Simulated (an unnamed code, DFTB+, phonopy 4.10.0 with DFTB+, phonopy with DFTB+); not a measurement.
# GeCl2 (P-6m2): a ladder of cost for phonons, part 3 of 3

Wanted: phonons of GeCl2 (P-6m2) from tight binding beside DFT, with their cost.

unnamed code; DFT PBEsol, scalar-relativistic, plane waves, PAW (first level; the others are named where they enter).

So far. Step 10 (The two compared: unnamed-code PBEsol and DFTB+ GFN1-xTB): The largest difference on the solved modes is 189.3 cm⁻¹, 66 % of the first level's highest frequency, between 82 and 107i cm⁻¹ as paired by rank.

The structure was built from a prototype and need not be the compound's stable phase.

## Step 13: From forces to phonons, DFTB+ GFN1-xTB (own cell) (continued)

The phonon density of states has structure finer than the step of the table below, so its rows give means over 10 cm⁻¹, whole bins alone (the curve runs from -203 to 368 cm⁻¹). Peaks (cm⁻¹: height): Cl -113.3: 0.0133, 80.5: 0.0173, 127.2: 0.0268, 191.8: 0.0644, 281.6: 0.0368; Ge -113.3: 0.0109, -66.6: 0.0121, 80.5: 0.0239, 98.5: 0.0250, 127.2: 0.0305.

Phonopy on the run's constants, 17x17x9 mesh, Gaussian sigma 4.1 cm-1. Table of phonon density of states by wavenumber; means over each step; values in 1/cm⁻¹/cell:

| wavenumber (cm⁻¹) | Cl | Ge |
| --- | --- | --- |
| -190 | 0.00364 | 0.00244 |
| -180 | 0.00599 | 0.00419 |
| -170 | 0.00600 | 0.00444 |
| -160 | 0.00617 | 0.00484 |
| -150 | 0.00679 | 0.00563 |
| -140 | 0.00588 | 0.00503 |
| -130 | 0.00457 | 0.00345 |
| -120 | 0.00971 | 0.00750 |
| -110 | 0.0125 | 0.0104 |
| -100 | 0.0105 | 0.00929 |
| -90 | 0.00771 | 0.00708 |
| -80 | 0.00560 | 0.00583 |
| -70 | 0.00664 | 0.00931 |
| -60 | 0.00487 | 0.00812 |
| -50 | 0.00126 | 0.00173 |
| -40 | 9.4e-4 | 0.00108 |
| -30 | 3.3e-4 | 9.7e-4 |
| -20 | 2.9e-4 | 7.5e-4 |
| -10 | 1.2e-4 | 5.8e-4 |
| 0 | 8.7e-5 | 2.4e-4 |
| 10 | 1.8e-4 | 6.4e-4 |
| 20 | 8.1e-4 | 0.00225 |
| 30 | 0.00244 | 0.00464 |
| 40 | 0.00215 | 0.00397 |
| 50 | 0.00399 | 0.00679 |
| 60 | 0.00845 | 0.0148 |
| 70 | 0.0107 | 0.0199 |
| 80 | 0.0160 | 0.0229 |
| 90 | 0.0148 | 0.0214 |
| 100 | 0.0133 | 0.0234 |
| 110 | 0.00902 | 0.0173 |
| 120 | 0.0144 | 0.0187 |
| 130 | 0.0230 | 0.0253 |
| 140 | 0.00844 | 0.00586 |
| 150 | 0.00966 | 0.00328 |
| 160 | 0.0140 | 0.00488 |
| 170 | 0.0168 | 0.00361 |
| 180 | 0.0309 | 0.00209 |
| 190 | 0.0587 | 0.00136 |
| 200 | 0.0320 | 5.7e-4 |
| 210 | 0.0127 | 3.9e-4 |
| 220 | 0.00298 | 3.2e-4 |
| 230 | 0.00414 | 4.7e-4 |
| 240 | 0.0102 | 6.3e-4 |
| 250 | 0.0200 | 6.0e-4 |
| 260 | 0.0328 | 4.7e-4 |
| 270 | 0.0328 | 2.4e-4 |
| 280 | 0.0348 | 1.2e-4 |
| 290 | 0.0261 | 3.6e-5 |
| 300 | 0.0151 | 1.8e-5 |
| 310 | 0.00790 | 1.3e-5 |
| 320 | 0.00534 | 1.2e-6 |
| 330 | 0.00345 | 0 |
| 340 | 0.00184 | 0 |
| 350 | 3.7e-4 | 0 |
| 360 | 8.4e-6 | 0 |

The thermal lines of the log leave the imaginary modes out and are not taken as results.

The top of the spectrum, reached at another wavevector, goes from 285 cm⁻¹ in the first level to 347 cm⁻¹, in a cell 14.0 % smaller, which alone would push it that way.

## Step 14: The two compared: unnamed-code PBEsol and DFTB+ GFN1-xTB (own cell)

Modes are paired by rank here, not by symmetry.

Numbers from this step:

```yaml
root_mean_square_difference: 64.98 cm⁻¹
largest_difference: 152.2 cm⁻¹
```

The 12 of 51 modes that differ most. Frequencies side by side:

| q (reciprocal lattice) | mode | unnamed-code PBEsol (cm⁻¹) | DFTB+ GFN1-xTB (own cell) (cm⁻¹) |
| --- | --- | --- | --- |
| 0 0 0 | 4 | 82.32 | -69.86 |
| 0 0 0 | 5 | 82.32 | -69.86 |
| 0 0 0 | 7 | 103.3 | 198.6 |
| 0 0 0 | 9 | 266.1 | 347.3 |
| 0 0 -0.5 | 3 | 12.68 | 110.7 |
| 0 0 -0.5 | 5 | 82.15 | 163.5 |
| 0 0 -0.5 | 7 | 103.6 | 196.7 |
| 0 0.3333 0 | 1 | -43.62 | -157.9 |
| 0 0.3333 0 | 2 | 12.6 | -95.85 |
| 0 0.3333 -0.5 | 2 | 18.95 | -96.86 |
| 0.3333 0.3333 0 | 1 | -116.6 | -193.3 |
| 0.3333 0.3333 -0.5 | 2 | -42.99 | -129.1 |

Differences on the mesh leave out the acoustic modes at Γ and count each listed wavevector once.

The largest difference on the solved modes is 152.2 cm⁻¹, 53 % of the first level's highest frequency, between 82 and 70i cm⁻¹ as paired by rank.

## Step 15: Relaxing the atoms, DFTB+ GFN2-xTB

This step: GFN2-xTB tight binding, periodic (DFTB+ 25.1).

Input file relax.py:

```python
import os
import numpy as np
from ase.io import read, write
from ase.units import Rydberg
from ase.calculators.dftb import Dftb
from ase.constraints import FixSymmetry
from ase.optimize import BFGS

def calculator(label):
    return Dftb(label=label, directory=label, kpts={'size': (6, 6, 4), 'gamma': True}, Hamiltonian_='xTB', Hamiltonian_Method='GFN2-xTB', Hamiltonian_SCCTolerance=1e-8, Hamiltonian_MaxSCCIterations=200, Hamiltonian_Filling='Fermi { Temperature [K] = 300 }', Hamiltonian_Mixer='Broyden { MixingParameter = 0.1 }')

atoms = read('POSCAR')
atoms.set_constraint(FixSymmetry(atoms))
atoms.calc = calculator('relax')
opt = BFGS(atoms, trajectory='relax.traj')
if not opt.run(fmax=0.002, steps=60):
    raise RuntimeError('relaxation not converged')
print('cell', atoms.cell.cellpar().round(4), 'volume per atom', round(atoms.get_volume() / len(atoms), 4))
atoms.set_constraint()
if not os.environ.get('OMPI_COMM_WORLD_RANK', '0').strip('0'):
    write('POSCAR_relaxed', atoms, format='vasp', direct=True, parallel=False)
```

Input file POSCAR:

```
Ge Cl
 1.0000000000000000
     3.7024191431519027    0.0000000000000000    0.0000000000000000
    -1.8512095715759513    3.2063890334273615    0.0000000000000000
     0.0000000000000000    0.0000000000000000    7.3641415332314724
 Ge  Cl 
   1   2
Direct
  0.0000000000000000 -0.0000000000000000 -0.0000000000000000
  0.3333333333333333  0.6666666666666666  0.2215512605207726
  0.3333333333333333  0.6666666666666666  0.7784487394792274
```

Launch:

```bash
OMP_NUM_THREADS=2 python relax.py
```

The run stopped without converging: “ase.calculators.calculator.CalculationFailed”.

The self-consistent cycle didn't settle within its iterations, so this level gives no phonons.

## Step 16: All levels side by side

Results are set side by side.

The reference's highest value is that of its solved modes. Ladder, by row:

| level | volume (Å³/atom) | highest (cm⁻¹) | mean of the real modes (cm⁻¹) | deepest imaginary point, path included (cm⁻¹; 0: none) | zero-point energy (eV/cell) | CPU time (s) |
| --- | --- | --- | --- | --- | --- | --- |
| unnamed-code PBEsol | 29.14 | 284.9 | 137.3 | -116.6 | – | 301.1 |
| DFTB+ GFN1-xTB | 29.14 | 264.1 | 125.3 | -217.4 | – | – |
| DFTB+ GFN1-xTB (own cell) | 25.06 | 347.3 | 169.5 | -193.3 | – | – |

The highest mode spans 264.1 to 347.3 cm⁻¹ over the rows.

## Step 17: Summary of results

* space group after relaxation: P-6m2
* volume per atom: 29.1 Å³
* gap on the k-mesh: 2.64 eV
* highest optical zone-centre mode (no LO-TO term) (first level): 266.1 cm⁻¹
* lowest mode on the q mesh (acoustic ones at the zone centre apart) (first level): -116.6 cm⁻¹
* highest frequency, unnamed-code PBEsol: 284.9 cm⁻¹
* highest frequency, DFTB+ GFN1-xTB: 264.1 cm⁻¹
* highest frequency, DFTB+ GFN1-xTB (own cell): 347.3 cm⁻¹

In words: In the first level's cell, DFTB+ GFN1-xTB misses unnamed-code PBEsol by 26 % of its highest frequency (root mean square). Each in its own relaxed cell, DFTB+ GFN1-xTB misses unnamed-code PBEsol by 23 % of its highest frequency (root mean square). With unnamed-code PBEsol, GeCl2 is unstable, with a mode at 117i cm⁻¹, and its spectrum reaches 285 cm⁻¹. Imaginary modes count as negative numbers here; near zero a small change of the force constants moves a frequency far, so these shares overstate differences in soft modes and another measure could rank the levels otherwise. Where modes are paired by rank, a crossing of modes can hide larger changes than these shares show. No phonons were obtained from DFTB+ GFN2-xTB. No LO-TO term was added to the displaced-cell results, so polar modes near Γ lack their splitting. Fitted and semiempirical models are trusted only near the systems that they were fitted to. These are harmonic frequencies at zero temperature: anharmonic shifts and linewidths and thermal expansion are left out. The structure is a hypothetical one, built on a prototype.

[Host names and launcher messages were left out of these logs when they were recorded.]

[Logs are printed without paths, hosts, clocks, repeated set-up lines and the standing remarks that a program may print on its own settings, such as how far it seeks lower states.]

[Hosts, paths, dates, database ids (printed as entryN), source tags and the programs' standing remarks are cut or masked in the printed files.]
